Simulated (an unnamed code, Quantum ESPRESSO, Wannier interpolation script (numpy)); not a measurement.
## 1 ML Ni on Rh(001), 1 substrate layers: intrinsic Hall effects

Aim: the intrinsic anomalous Hall and Nernst conductivities of 1 ML Ni on Rh(001), 1 substrate layers, and how far they are converged.

Method: PBE, plane waves, spinors with spin–orbit coupling; Wannier interpolation on the unnamed code's states.

Most raw output is cut from this account.

### Step 1. Starting point

The cell holds 2 atoms: 1 Rh and 1 Ni. Its edges and angles: a = 2.684 Å, b = 2.684 Å, c = 15.751 Å, α = 90.0°, β = 90.0°, γ = 90.0°. pseudomorphic film on a typed substrate lattice, hard-sphere layer spacings, unrelaxed, 14 A of vacuum. Vacuum lies along c.

 

### Step 2. SCF on spinors

Anomalous and spin Hall currents need spin–orbit coupling here, so the states are spinors from the start. The run fixes the density and the energy scale for the windows of the Wannier step. With the coupling on, the direction of the moments lowers the symmetry and decides which components may be finite. A path through the zone is solved too, as a test for the model.

Starting order: parallel moments, majority spin along (0.00, 0.00, 1.00).

File input.yaml:

```yaml
crystal:
  lattice:
    - [2.683965, 0.0, 0.0]
    - [0.0, 2.683965, 0.0]
    - [0.0, 0.0, 15.750657]
  atoms:
    - { symbol: Rh, position: [0.0, 0.0, 0.444426] }
    - { symbol: Ni, position: [0.5, 0.5, 0.555574], spin: 1.0, spin_axis: [0.0, 0.0, 1.0] }
kpoints:
  mp_grid: { grid: [8, 8, 1] }
  band_path:
    path: [[0.0, 0.0, 0.0], [0.0, 0.5, 0.0], [0.5, 0.5, 0.0], [0.0, 0.0, 0.0]]
    npoints: 15
scf:
  occupations: { method: fermi_dirac, width: 0.05 }
  n_extra_bands: 19
  max_iter: 120
hamiltonian:
  xc: pbe
  pseudopotentials: { kind: nc_fr }
magnetization:
  noncollinear: true
  spin_orbit: true
basis:
  ecutwfc: 1070.0
output:
  write_bands: true
  eigenvalues: true
checkpoint:
  write: ck
```

Launch:

```console
dft run input.yaml --threads 2 --pin off --max-ram 6144MiB --backend cpu --events-out ev --progress --plain --runs-dir out
```

It took 2.6 min on 2 threads of Arm Neoverse V2, shared host; peak memory 1.4 GiB.

This step gave:

```
Fermi energy  : 0.8205 eV
magnetization : 1.742 μB
```

Spin moment about the atom, smooth weight 0.5 Å wide by atom:

| atom | x (μB) | y (μB) | z (μB) | size |
| --- | --- | --- | --- | --- |
| Rh1 | 0.000 | 0.000 | 0.783 | 0.783 |
| Ni2 | 0.000 | 0.000 | 0.846 | 0.846 |

The run ends ferromagnetic, in the typed pattern.

The cutoff lies under the one recommended for these potentials, to save time; total energies need not be converged at it.

### Step 3. The Wannier set

The dense sums are done on a tight-binding model made from this coarse mesh. The frozen window covers the Fermi energy, where the model has to be best; the outer window reaches high to give the trial orbitals states to project on.

Trial orbitals: Rh 5s, Rh 5p, Rh 4d, Ni 4s, Ni 4p and Ni 3d (36 spinor functions). The windows are counted from the Fermi energy of the run before: outer to 38.0 eV above it, frozen to 3.0 eV.

input.yaml, the sections that differ from step 2:

```yaml
kpoints:
  mp_grid: { grid: [8, 8, 1] }
checkpoint:
  read: ck
  post_process_only: true
output:
  wannier:
    kmesh: [5, 5, 1]
    projections:
      - { species: Rh, l: s, shell: 5 }
      - { species: Rh, l: p, shell: 5 }
      - { species: Rh, l: d, shell: 4 }
      - { species: Ni, l: s, shell: 4 }
      - { species: Ni, l: p, shell: 4 }
      - { species: Ni, l: d, shell: 3 }
    seedname: w
    disentanglement:
      window: [-5.5, 38.82]
      frozen_window: [-5.5, 3.82]
      conv_tol: 1.0e-07
      mix: 1.0
    minimise: true
    conv_tol: 1.0e-05
    max_iter: 1500
    write_tb: true
    ahc: { kmesh: [20, 20, 1], sigma_tolerance_s_per_cm: 50.0 }
# crystal, scf, hamiltonian, magnetization, basis: as in step 2
```

It took 8.6 min on 2 threads; peak memory 2.3 GiB.

This step gave:

```yaml
gauge_invariant_spread: 26.16 Å²
total_spread: 28.52 Å²
line_searches_of_the_spread: 49
subspace_iterations: 864
mean_miss_of_frozen_states_between_mesh_points: 0.01488 eV
```

w.ahc.toml

```text
mesh = [20, 20, 1]
sigma_tolerance_s_per_cm = 50.0
# the errors of sigma are of its sum over the zone: they say nothing of the Wannier model that is summed
dis_n_iter = 864
dis_converged = true
minimise_n_iter = 49
minimise_converged = true
minimise_end = "settled"
b_vectors_match_mmn = true
fermi_source = "both-meshes"

[[fermi]]
fermi_ev = 0.8269
sigma_source = "wannier-interpolation"
sigma_s_per_cm = [-0.5535, -0.7757, -595.6500]

[fermi.scan]
fermi_ev = 0.8269
bz_sum = "stratified"
sigma_s_per_cm = [-0.5535, -0.7757, -595.6500]
sigma_error_s_per_cm = [0.9317, 1.0790, 9.0871]
stratified_sigma_s_per_cm = [-0.5535, -0.7757, -595.6500]
stratified_standard_error_s_per_cm = [0.9317, 1.0790, 9.0871]
near_crossing_error_s_per_cm = 14.6407
filled_states_min_max = [16, 21]
cells_refined = 0

[fermi.scan.terms_ang2]
omega_bar = [-0.0000, -0.0000, 0.0098]
d_a = [0.0026, 0.0036, 0.0089]
d_d = [0.0000, 0.0000, 2.7577]
```

### Step 4. Berry-phase sums

Now the model is summed over the zone. Several meshes show the convergence; the finer ones use the symmetry of the state to skip equivalent points.

A script picks the subspace from the projections, lowers the spread by a short descent, and takes spin and orbital operators from the orthonormalised projections. Pairs of states closer than 0.02 eV are damped in the spin and orbital sums (the key broadening serves the optics alone). Meshes are rounded to multiples of the Wannier mesh, and the results are averaged over the point group, which imposes its zeros and equalities. The tops of the windows are set anew from the energies on the Wannier mesh. The cell holds 15.8 Å along the normal, vacuum included. Logs give S/cm of that cell; tables and results give the sheet's conductance, and components with a current or field along the normal have no meaning. The axis is that of the majority spin, which the programs print as a positive magnetization.

File berry.in:

```
seed = w
model = projections
fermi_energy = 0.82050
temperature = 200
threads = 2
electrons = 19
moments = 0.000 -0.000 0.783  0.000 -0.000 0.846
meshes = 60 60 1  130 130 1  195 195 1
reduce_mesh = true
outer_window = -5.5 38.64
frozen_window = -5.5 3.82
subspace_iterations = 15
spread_steps = 150
start = atomic
broadening = 0.05
plane = -0.5 -0.5 -0.0  1 0 0  0 1 0
plane_points = 61
node_window = 0.2
node_mesh = 14
tight_binding_limit = true
bands_file = bands.tsv
path = 0 0 0  0 0.5 0  0.5 0.5 0  0 0 0
check_window = 1.5
```

Launch:

```console
python berry.py berry.in
```

Wall time 29 s (2 threads); peak memory 0.34 GiB; 47 s of CPU time.

The model follows the run's bands within 1.5 eV of the Fermi energy to 9.9 meV r.m.s. and 82 meV at worst, inside the 50 and 400 meV that were set as limits.

Wannier model against the run's bands. The electronic bands at the labelled points (eV, zero at the Fermi level of the self-consistent run; # counts the bands kept):

| point | #16 | #17 | #18 | #19 | #20 | #21 | #22 | #23 |
| --- | --- | --- | --- | --- | --- | --- | --- | --- |
| Γ | -0.58 | -0.55 | -0.32 | -0.24 | -0.16 | 0.05 | 0.47 | 0.63 |
| 0.53 of the way | -0.84 | -0.75 | -0.54 | -0.25 | -0.17 | 0.35 | 0.66 | 0.76 |
| X | -0.76 | -0.61 | -0.19 | 0.28 | 0.65 | 1.15 | 1.51 | 2.04 |
| 0.53 of the way | -0.43 | -0.26 | -0.21 | 0.02 | 0.38 | 3.14 | 3.42 | 3.78 |
| M | -0.06 | 0.24 | 0.50 | 1.32 | 1.83 | 4.92 | 5.00 | 5.06 |
| 0.53 of the way | -1.02 | -0.68 | -0.50 | -0.47 | -0.31 | 0.08 | 0.38 | 1.98 |
| Γ | -0.58 | -0.55 | -0.32 | -0.24 | -0.16 | 0.05 | 0.47 | 0.63 |

The same for DFT:

| point | #16 | #17 | #18 | #19 | #20 | #21 | #22 | #23 |
| --- | --- | --- | --- | --- | --- | --- | --- | --- |
| Γ | -0.58 | -0.55 | -0.32 | -0.24 | -0.16 | 0.05 | 0.47 | 0.63 |
| X | -0.76 | -0.61 | -0.19 | 0.28 | 0.65 | 1.18 | 1.54 | 2.01 |
| M | -0.05 | 0.26 | 0.51 | 1.33 | 1.85 | 4.70 | 4.78 | 4.85 |
| Γ | -0.58 | -0.55 | -0.32 | -0.24 | -0.16 | 0.05 | 0.47 | 0.63 |

On the meshes from coarse to fine the Hall conductance at 200 K reads -2.557, -2.774 and -2.767 e²/h. The last step changes it by under 1 %, so at the Fermi energy the sum has settled for this model.

On the meshes from coarse to fine the spin Hall component z:xy at 200 K reads -0.552, -0.606 and -0.602 (hbar/e) e²/h. The last step changes it by under 1 %, so at the Fermi energy the sum has settled for this model.

T = 200 K, mesh [195, 195, 1]. Table of anomalous Hall conductivity, xy by shift of the Fermi energy, zero at the neutral filling:

| shift of the Fermi energy (eV) | anomalous Hall conductivity, xy (e²/h) |
| --- | --- |
| -1.50 | 0.844 |
| -1.40 | -0.168 |
| -1.35 | -1.69 |
| -1.25 | -1.47 |
| -1.20 | -0.516 |
| -1.10 | 1.80 |
| -1.00 | 3.92 |
| -0.95 | 1.86 |
| -0.85 | 5.87 |
| -0.75 | 2.45 |
| -0.70 | 0.042 |
| -0.60 | -1.73 |
| -0.55 | -1.67 |
| -0.45 | -2.90 |
| -0.35 | -3.38 |
| -0.30 | -3.45 |
| -0.20 | -3.43 |
| -0.10 | -3.44 |
| -0.05 | -3.37 |
| 0.00 | -2.77 |
| 0.05 | -2.31 |
| 0.10 | -1.53 |
| 0.20 | 0.896 |
| 0.30 | 2.79 |
| 0.35 | 2.99 |
| 0.45 | 3.28 |
| 0.55 | 3.10 |
| 0.60 | 1.89 |
| 0.70 | 1.08 |
| 0.75 | 1.27 |
| 0.85 | 0.494 |
| 0.95 | 0.285 |
| 1.00 | 0.233 |
| 1.10 | 0.17 |
| 1.20 | 0.133 |
| 1.25 | 0.119 |
| 1.35 | 0.097 |
| 1.40 | 0.088 |
| 1.50 | 0.073 |

T = 200 K, mesh [195, 195, 1]. Table of spin Hall conductivity, z:xy by shift of the Fermi energy, zero at the neutral filling:

| shift of the Fermi energy (eV) | spin Hall conductivity, z:xy ((hbar/e) e²/h) |
| --- | --- |
| -1.50 | 0.124 |
| -1.35 | -0.843 |
| -1.20 | -0.174 |
| -1.05 | -0.415 |
| -0.95 | -0.874 |
| -0.80 | -0.64 |
| -0.65 | 0.594 |
| -0.50 | 1.37 |
| -0.35 | 0.822 |
| -0.20 | 0.427 |
| -0.05 | -0.483 |
| 0.00 | -0.602 |
| 0.05 | -0.682 |
| 0.20 | 0.266 |
| 0.35 | 1.21 |
| 0.50 | 1.18 |
| 0.65 | 0.68 |
| 0.80 | 0.448 |
| 0.95 | 0.243 |
| 1.05 | 0.195 |
| 1.20 | 0.152 |
| 1.35 | 0.126 |
| 1.50 | 0.106 |

Sign(Ω) log10(1 + |Ω|/Å²), Ω along z of the filled states over k along [1.0, 0.0, 0.0] and k along [0.0, 1.0, 0.0].

Values, 12 rows by 16 columns, each cell a mean:
```
 0.13  0.49  1.03  1.07  0.37  0.41  0.36  0.46  0.47  0.37  0.40  0.39  1.06  1.00  0.52  0.16
 0.65  0.95  0.80  0.60  0.69  0.52  0.34  0.48  0.48  0.36  0.55  0.74  0.55  0.76  0.94  0.65
 1.18  0.82  0.59  0.38  0.03  0.10  0.32 -0.07 -0.07  0.37  0.15 -0.06  0.28  0.56  0.83  1.19
 0.35  0.61  0.54 -0.01  0.08  0.11 -0.04  0.02  0.04  0.05  0.17  0.05 -0.09  0.49  0.60  0.34
 0.37  0.41  0.41  0.17  0.12 -0.33 -0.57 -0.11  0.28 -0.32 -0.42 -0.03  0.05  0.23  0.38  0.36
 0.39  0.73  0.08 -0.06 -0.03 -0.20 -0.13 -0.36 -0.30  0.30 -0.03 -0.02 -0.10  0.03  0.72  0.39
 0.40  0.73  0.07 -0.03  0.00  0.04  0.26 -0.27 -0.21  0.54  0.16 -0.01 -0.08  0.03  0.72  0.39
 0.35  0.45  0.50  0.20  0.19 -0.22 -0.63  0.43  0.65 -0.44 -0.35  0.05  0.14  0.33  0.42  0.35
 0.35  0.67  0.51 -0.08  0.06  0.01 -0.16  0.04  0.06 -0.09  0.08  0.03 -0.13  0.47  0.66  0.35
 1.16  0.78  0.54  0.29 -0.04  0.00  0.13 -0.10 -0.10  0.30  0.00 -0.11  0.19  0.51  0.79  1.16
 0.64  0.93  0.77  0.60  0.67  0.45  0.27  0.45  0.45  0.30  0.48  0.72  0.56  0.74  0.93  0.64
 0.16  0.50  1.04  1.08  0.36  0.40  0.34  0.46  0.46  0.35  0.39  0.38  1.06  1.00  0.52  0.19
```
Columns: k along [1.0, 0.0, 0.0] from -0.5 to 0.5; rows upwards: k along [0.0, 1.0, 0.0] from -0.5 to 0.5.

### Step 5. A second gauge

The Hall conductivity doesn't hang on the choice of functions if both span the same states, so a second set is a check.

File berry.in:

```
seed = w
model = tb_file
fermi_energy = 0.82050
temperature = 200
threads = 2
electrons = 19
moments = 0.000 -0.000 0.783  0.000 -0.000 0.846
meshes = 60 60 1  130 130 1
all_quantities = false
reduce_mesh = true
bands_file = bands.tsv
path = 0 0 0  0 0.5 0  0.5 0.5 0  0 0 0
check_window = 1.5
```

Launch:

```console
python berry.py berry.in
```

It took 4.2 s on 2 threads; peak memory 0.12 GiB.

Read from the output:

```yaml
miss_along_the_path_near_the_fermi_energy_r_m_s: 0.01321 eV
total_spread: 28.52 Å²
```

On the same mesh the Hall value goes from -2.77 to -2.59 e²/h, a change of 6.8 %. The Nernst value goes from -1.4 to -2.1 nA/K.

### Step 6. Another try

This run tests a mistake that is easy to make.

File berry.in:

```
seed = w
model = projections
fermi_energy = 0.82050
temperature = 200
threads = 2
electrons = 19
moments = 0.000 -0.000 0.783  0.000 -0.000 0.846
meshes = 60 60 1  130 130 1
reduce_mesh = true
outer_window = -5.5 38.64
subspace_iterations = 15
spread_steps = 150
start = atomic
broadening = 0.05
frozen_window = -5.5 13.49
bands_file = bands.tsv
path = 0 0 0  0 0.5 0  0.5 0.5 0  0 0 0
check_window = 1.5
```

Launch:

```console
python berry.py berry.in
```

Wall time 1.4 s (2 threads); peak memory 0.34 GiB.

The run ended with an error.

The program's message: “Error: more frozen states than functions at some k-point”

The change that led to it: frozen_window = "-5.5 13.49".

Every frozen state needs a function of its own, and at some k-point this window holds more states than there are functions. The top of the frozen window has to come down.

### Step 7. Another try

input.yaml, as its differences from that of step 3:

```diff
@@ -36,7 +36,3 @@
     seedname: w
-    disentanglement:
-      window: [-5.5, 38.82]
-      frozen_window: [-5.5, 3.82]
-      conv_tol: 1.0e-07
-      mix: 1.0
+    disentanglement: { window: [-5.5, 1.32], conv_tol: 1.0e-07, mix: 1.0 }
     minimise: true
```

Launch:

```console
dft run input.yaml --threads 2 --pin off --max-ram 6144MiB --backend cpu --events-out ev --progress --plain --runs-dir out
```

It took 79 s on 2 threads; peak memory 0.88 GiB.

The run ended with an error.

The program's message: “Error: output.wannier: at mesh point 0 (counted from 0) output.wannier.disentanglement.window holds 22 states for 36 functions, beside 0 of inner shells that are left out. Raise the window's top, and …”

The fault put into the input: outer window too narrow.

The subspace is picked from the outer window, which must hold at least as many states as functions at every k-point. Its top has to go up.

### Step 8. By hand

The log gives -680.7 S/cm for a cell 15.75 Å high. A sheet's conductance is that value times the height: -680.7 S/cm × 15.75×10⁻⁸ cm = -10.721×10⁻⁵ S. One quantum is e²/h = 3.874×10⁻⁵ S, so the sheet carries -2.768 e²/h, whatever the vacuum.

### Step 9. What came out

```
state                                                     : ferromagnetic
anomalous Hall conductivity at 200 K, σ_xy                : -2.768 e²/h
anomalous Nernst conductivity at 200 K                    : -1.7 nA/K, in doubt
spin Hall conductivity z:xy (spin:current,field) at 200 K : -0.602 (hbar/e) e²/h
Wannier functions                                         : 36, miss along the path 9.9 meV r.m.s. near the Fermi energy
```

In words: At 200 K the intrinsic Hall conductivity of the sheet is -2.77 e²/h. The spin Hall conductivity z:xy is -0.602 (hbar/e) e²/h. Within ±1.0 eV this spin Hall component is largest in size, about 1.4, with the Fermi energy shifted by -0.50 eV, and it changes sign in that range; away from zero shift the mesh wasn't checked. Two sets of Wannier functions give Hall values 6.8 % apart on the same mesh. In doubt: the Nernst value (not converged in the mesh). A shift of the Fermi energy by ±0.1 eV moves the largest component between -3.44 and -1.53 e²/h, so doping, disorder or another functional can change it much. Leaving out the off-diagonal position elements (the tight-binding limit) moves the Hall vector by 0.45 %. The curvature is concentrated in small spots (up to 363 Å² on the map), which is why the sums need dense meshes. In the results only the spin Hall component with the spin along the moments is given; where spin–orbit splittings are small, it also hangs on the damping of close pairs (0.02 eV here). Only the intrinsic part is computed; wherever there are carriers, scattering adds side-jump and skew parts of either sign. The typed magnetic state was kept; it was not shown to be the lowest, and a real sample may order otherwise. The atoms were not relaxed.

[Logs and program files are shortened in this print: banners, set-up blocks, solver, clock and traceback lines can be left out without a mark of their own.]

[Logs are printed without paths, hosts, clocks, repeated set-up lines and the standing remarks that a program may print on its own settings, such as how far it seeks lower states.]

[Hosts, paths, dates, database ids (printed as entryN), source tags and the programs' standing remarks are cut or masked in the printed files.]

[Where a cell is said to come from a database of computed structures, the database is the Materials Project.]

[Lattice constants of own cells that a recipe calls measured were typed without a cited source.]

[This study's Quantum ESPRESSO runs used version 7.5.]
